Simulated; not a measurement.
# WO2 monolayer (1T): modes against uniaxial strain along the armchair direction, normal to a, with the width clamped, part 3 of 3

Wanted: the shifts of the zone-centre modes of WO2 monolayer (1T) with strain.

DFT LDA, scalar-relativistic, plane waves, PAW; PAW set soft_1.

So far, highest optical mode at the zone centre (no LO-TO term) (cm⁻¹): step 5 (zone-centre response at rest) 627; step 7 (strain 5 %) 603.

## 8. A member of the series: uniaxial strain of -3 % along the armchair direction, normal to a, with the width clamped (continued)

Step by step:

| step | energy less that of the first step (eV) | largest force component (eV/Å) |
| --- | --- | --- |
| 1 | 0.0000 | 0.1954 |
| 2 | -0.0028 | 0.0648 |
| 3 | -0.0032 | 0.0109 |
| 4 | -0.0032 | 0.0001 |
| 5 | -0.0032 | 0.0001 |

Forces are held to the 4 operations that the run works with; a distortion that breaks them can't arise in this run.

The atoms that moved most (Å):

| atom | dx | dy | dz | length |
| --- | --- | --- | --- | --- |
| O2 | 0.000 | 0.012 | 0.008 | 0.015 |
| O3 | 0.000 | -0.012 | -0.008 | 0.015 |

Final coordinates:

```xyz
3
Lattice="2.8546 0.0000 0.0000 -1.4273 2.3980 0.0000 0.0000 0.0000 28.3080" Properties=species:S:1:pos:R:3
W     0.0000    0.0000   10.0000
O     0.0000    1.6358   11.2073
O     1.4273    0.7621    8.7927
```

Numbers from this step:

```
area per atom : 2.282 Å²
```

The largest force component left is 0.058 meV/Å.

## 9. Zone-centre modes of the member: uniaxial strain of -3 % along the armchair direction, normal to a, with the width clamped

The zone-centre modes follow for uniaxial strain of -3 % along the armchair direction, normal to a, with the width clamped.

The input, input.yaml:

```yaml
crystal:
  lattice:
    - [2.8545574223, 0.0, 0.0]
    - [-1.4272787112, 2.3979556668, 0.0]
    - [0.0, 0.0, 28.308]
  atoms:
    - { symbol: W, position: [0.0, 0.0, 0.3532570298] }
    - { symbol: O, position: [0.3410842675, 0.6821685349, 0.3959054202] }
    - { symbol: O, position: [0.6589157325, 0.3178314651, 0.3106086394] }
  periodic: [true, true, false]
kpoints:
  mp_grid: { grid: [18, 18, 1] }
hamiltonian:
  xc: lda
  pseudopotentials: { kind: paw, paw: { folder: soft_1 }, xc_functional: pbe }
scf:
  occupations: { method: methfessel_paxton, width: 0.2 }
output:
  eigenvalues: true
phonons:
  method: dfpt
```

On the command line:

```
> dft run input.yaml --threads 4 --pin off --max-ram 16384MiB --backend cpu --events-out ev --progress --plain --runs-dir out
```

Numbers of over 12 decimals in the logs are rounded to 6 here.

The log of the run:

```text
[...]
Crystal: 3 atoms, lattice volume = 193.771 Å³
Basis set: ecut = 420 eV, 3799 PW (Γ), exchange–correlation on 40×40×384 points (8 copies of the dense FFT grid, shifted against one another)
Bands: 17, of which v1, the nominal top of the filled ones, is band 13 counted from 1 (12 counted from 0)
Symmetry: 4 space group operations
[...]
k-point 2: bands = [... 9 lower, -10.5418, -10.3730, -10.1782, -6.6644, -6.6541, -5.8421, -2.2044, -1.6530]
  k-point 90: bands = [... 9 lower, -12.1409, -11.7408, -10.6485, -6.5444, -5.8077, -3.6835, -1.1400, -0.3658]
[...]
ASR residual: 2.675e-5 → 0.000e0 eV/Å²; symmetrization residual: 6.130e-6 eV/Å²
[...]
ASR residual per site (eV/Å²): 2.68e-5 9.11e-6 6.78e-6
  Γ frequencies (cm⁻¹): 0.00 0.00 0.00 354.06 381.66 431.29 433.39 614.45 635.04
[...]
[key lines of the parts left out:]
SCF converged after 10 iterations
Free energy (F): -11240.948569 eV
Fermi energy:    -6.402171 eV
```

The job ended after 25 s (4 threads of AMD EPYC 9R45, shared host; peak memory 1.1 GiB).

Numbers from this step:

```yaml
sum_rule_residual_before_enforcement: 2.68e-5 eV/Å²
highest_optical_mode_at_the_zone_centre_no_lo_to_term: 635.0 cm⁻¹
lowest_optical_zone_centre_mode: 354.1 cm⁻¹
```

Patterns of degenerate modes are one choice out of their space. Modes at Γ, with each element's share of the kinetic energy:

| mode | frequency (cm⁻¹) | symmetry | W % | O % |
| --- | --- | --- | --- | --- |
| 1 | 0.0 | acoustic | 85 | 15 |
| 2 | 0.0 | acoustic | 85 | 15 |
| 3 | 0.0 | acoustic | 85 | 15 |
| 4 | 354.1 | Au | 15 | 85 |
| 5 | 381.7 | Bu | 15 | 85 |
| 6 | 431.3 | Ag | 0 | 100 |
| 7 | 433.4 | Bg | 0 | 100 |
| 8 | 614.5 | Bu | 15 | 85 |
| 9 | 635.0 | Ag | 0 | 100 |

The lowest optical mode is real, 354 cm⁻¹, and the highest lies at 635.0 cm⁻¹.

## 10. The series together

The members are set side by side, also those not shown above.

Energies are extrapolated to zero smearing, and E0 is that at rest; the cell is clamped and the atoms are relaxed; all runs use 18×18×1 k points and Methfessel-Paxton smearing of 0.2 eV. State of the crystal along the series:

| strain (%) | E - E0 (meV/atom) |
| --- | --- |
| -3 | 7.613 |
| -2 | 3.253 |
| -1 | 0.766 |
| 0 | 0 |
| 1 | 0.7304 |
| 2 | 3.034 |
| 3 | 6.957 |
| 4 | 12.37 |
| 5 | 19.13 |

Optical modes are counted from below at rest and tracked from member to member by their patterns, and modes that stay within 0.3 cm⁻¹ of each other stand once; labels, where given, are those at rest, then, where named, those of the strained cell; the cell is clamped and the atoms are relaxed; all runs use 18×18×1 k points and Methfessel-Paxton smearing of 0.2 eV. Optical modes along the series:

| strain (%) | optical mode 1 Eu to Bu single part (cm⁻¹) | optical mode 2 Eu to Au single part (cm⁻¹) | optical mode 3 Eg to Bg single part (cm⁻¹) | optical mode 4 Eg to Ag single part (cm⁻¹) | optical mode 5 A2u to Bu (cm⁻¹) | optical mode 6 A1g to Ag (cm⁻¹) |
| --- | --- | --- | --- | --- | --- | --- |
| -3 | 381.7 | 354.1 | 433.4 | 431.3 | 614.5 | 635 |
| -2 | 370.4 | 357.2 | 432 | 422.4 | 603.4 | 634.1 |
| -1 | 361.1 | 356.8 | 423.6 | 414.8 | 594.2 | 631.2 |
| 0 | 354.9 | 354.9 | 411.7 | 411.7 | 586.4 | 627.1 |
| 1 | 350.7 | 353.6 | 405.9 | 416.4 | 579.4 | 623.9 |
| 2 | 346.7 | 351.8 | 405.3 | 418.2 | 573 | 620.2 |
| 3 | 342.2 | 348.5 | 403.2 | 414.1 | 566.9 | 615.4 |
| 4 | 337.2 | 344.6 | 397.6 | 409.4 | 561.4 | 609.3 |
| 5 | 331.6 | 340.6 | 391.3 | 408.7 | 556.1 | 602.5 |

Value and slope at zero strain of a cubic (a lower polynomial where under five rows exist) through the rows within 2 % of rest. Slopes at rest:

| mode | frequency (cm⁻¹) | shift per percent of strain (cm⁻¹) |
| --- | --- | --- |
| optical mode 1 Eu to Bu single part | 354.9 | -4.99 |
| optical mode 2 Eu to Au single part | 355.2 | -1.65 |
| optical mode 3 Eg to Bg single part | 412.6 | -9.58 |
| optical mode 4 Eg to Ag single part | 412.9 | 1.41 |
| optical mode 5 A2u to Bu | 586.4 | -7.35 |
| optical mode 6 A1g to Ag | 627.4 | -3.68 |

## 11. What came out

```yaml
members: 9
highest_optical_mode_at_the_zone_centre_no_lo_to_term_at_rest: 627.1 cm⁻¹
optical_mode_3_eg_to_bg_single_part_shift_per_percent: -9.58 cm⁻¹
optical_mode_4_eg_to_ag_single_part_shift_per_percent: 1.41 cm⁻¹
optical_mode_5_a2u_to_bu_shift_per_percent: -7.35 cm⁻¹
optical_mode_6_a1g_to_ag_shift_per_percent: -3.68 cm⁻¹
```

In words: The strain lowers the symmetry: the level at 411.7 cm⁻¹ splits, into 391.3 and 408.7 cm⁻¹ at +5 %. Within 2 % of rest several modes bend away from a straight line, so single slopes hold only near rest. The width is clamped, so the contraction across the strain that a free sheet shows is left out. These are harmonic frequencies at zero temperature: anharmonic shifts, linewidths and thermal expansion are left out. Spin-orbit coupling is left out, which can matter for the heavy elements here. With no gap, or one that is small against the smearing, the frequencies hang on the k mesh and the smearing, most of all near Kohn anomalies. A semilocal functional can close a gap that the real compound would have, so the metallic treatment may be an artefact of the level. The starting cell was built on a prototype and not taken from a measurement. The PAW files were made for PBE; the program adapts parts of them to the functional of the run, but their partial waves stay those of PBE, an approximation that was not tested in this session. Only the zone centre was solved, so an instability at another wavevector cannot show here.

[Logs are printed without paths, hosts, clocks, repeated set-up lines and the standing remarks that a program may print on its own settings, such as how far it seeks lower states.]

[Hosts, paths, dates, database ids (printed as entryN), source tags and the programs' standing remarks are cut or masked in the printed files.]
